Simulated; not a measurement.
Entries from a set of simulations; values are calculated unless marked as measured.

### Graphene on PtSe2: bands of a van der Waals stack

The cell holds 30 atoms: 18 C, 8 Se and 4 Pt. Cell: a = 7.408 Å, b = 7.408 Å, c = 19.881 Å, α = 90.0°, β = 90.0°, γ = 120.0°. It derives from C and PtSe2. How the cell was made: stack; lower: PtSe2; upper: graphene; cells lower: 4; cells upper: 9; strain percent: 0.54.; then relaxed. Regions: upper, 18 atoms (18 C); lower, 12 atoms (8 Se and 4 Pt). Vacuum lies along c.

* method: DFT, PBEsol, plane-wave PAW, default files, scalar-relativistic
* program: unnamed code
* settings of one run: cutoff 420 eV, 6×6×1 k-mesh, Fermi-Dirac occupations, smearing width 0.05 eV, photon energies (21.2, 60, 1486.7, 5414.7) eV, gaussian fwhm 0.45 eV, lorentzian fwhm at zero 0.1 eV, lorentzian slope 0.05 eV per eV, sample temperature 300 K, light unpolarised, analyser angle 45 deg from the beam (unpolarised) or the polarisation (linear), emission gaussian fwhm 0.3 eV, emission angle 45 deg from the normal, DOS method Gaussian, spectral half width 0.2 eV, supercell matrix ([3, 0, 0], [0, 3, 0], [0, 0, 1]), primitive lattice ([2.469333, 0.0, 0.0], [-1.234667, 2.138505, 0.0], [0.0, 0.0, 19.881]) Å, paw, dipole on, PAW set soft 2
* cost: 4 runs, 12 min in all on 4 threads of Arm Neoverse V2, shared host (the runs of this entry)
* notes: The program’s warnings: xc potential rough in thin density. Spin–orbit coupling is left out, which matters for the heavy atoms here.
* least gap of the main run, on its meshes and path: under 0.05 eV or none
* work function, upper face: 4.40 eV
* strongest listed peak within 13 eV of the zero, at 1486.7 eV: 3.3 eV binding, mostly Pt 5d
* strongest listed peak within 13 eV of the zero, at 21.2 eV: 6.0 eV binding, led by C 2p
* Pt 5d centre of the filled part: -4.55 eV (8.7 states an atom)

Graphene on PtSe2 has no clear gap on its mesh. At 21.2 eV the valence spectrum has its highest listed peaks within 10.8 eV at 3.3 eV (Pt 5d), 4.7 eV (mixed, Pt 5d leading) and 6.0 eV (mixed, C 2p leading).

[Hosts, paths, dates, database ids (printed as entryN), source tags and the programs' standing remarks are cut or masked in the printed files.]

[Maps of the electrostatic potential energy from the program leave out the sawtooth potential of an applied field or a dipole correction, so their vacuum need not be flat; work functions include it.]
